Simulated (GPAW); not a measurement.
Computed results, one entry a study.

**Ta2NS2 MXene monolayer: work function by functional and basis**

The cell holds 5 atoms: 2 S, 2 Ta and 1 N. Its edges and angles: a = 3.296 Å, b = 3.296 Å, c = 23.480 Å, α = 90.0°, β = 90.0°, γ = 120.0°. Vacuum lies along c.

```xyz
5
Lattice="3.2959 0.0000 0.0000 -1.6479 2.8543 0.0000 0.0000 0.0000 23.4804" Properties=species:S:1:pos:R:3
S     0.0000    1.9029    9.0000
Ta    1.6479    0.9514   10.5949
N     0.0000    0.0000   11.7402
Ta    0.0000    1.9029   12.8854
S     1.6479    0.9514   14.4804
```

* method: GPAW, PAW setups; slab in vacuum (and 2 further levels or steps)
* program: GPAW 26.7.0
* settings of one run: mode pw, cutoff 500 eV, PBE, k mesh (12, 12), fermi-dirac smearing, smearing width 0.05 eV, nbands 160, dipole on, probe 6.8 Å, vac 9 Å
* cost: 10 runs, 42 min in all on 1 thread of Arm Neoverse V1, shared host (the runs of this entry)
* notes: The cell holds an odd number of electrons, so without spin polarisation it must come out metallic and without a moment, whatever its true state. The layer’s cell and atoms come from the relaxation; spin-orbit coupling and temperature are left out.
* work function, upper and lower face: 5.074 and 5.061 eV
* dipole along the normal: -6.9e-4 e Å

With plane waves and PBE the work function is 5.07 eV on the upper face and 5.06 eV on the lower. Over the sound runs of the table the upper face's work function spans 4.973 (revPBE) to 5.459 eV (vdW-DF2).

[Logs are printed without paths, hosts, clocks, repeated set-up lines and the standing remarks that a program may print on its own settings, such as how far it seeks lower states.]

[Hosts, paths, dates, database ids (printed as entryN), source tags and the programs' standing remarks are cut or masked in the printed files.]
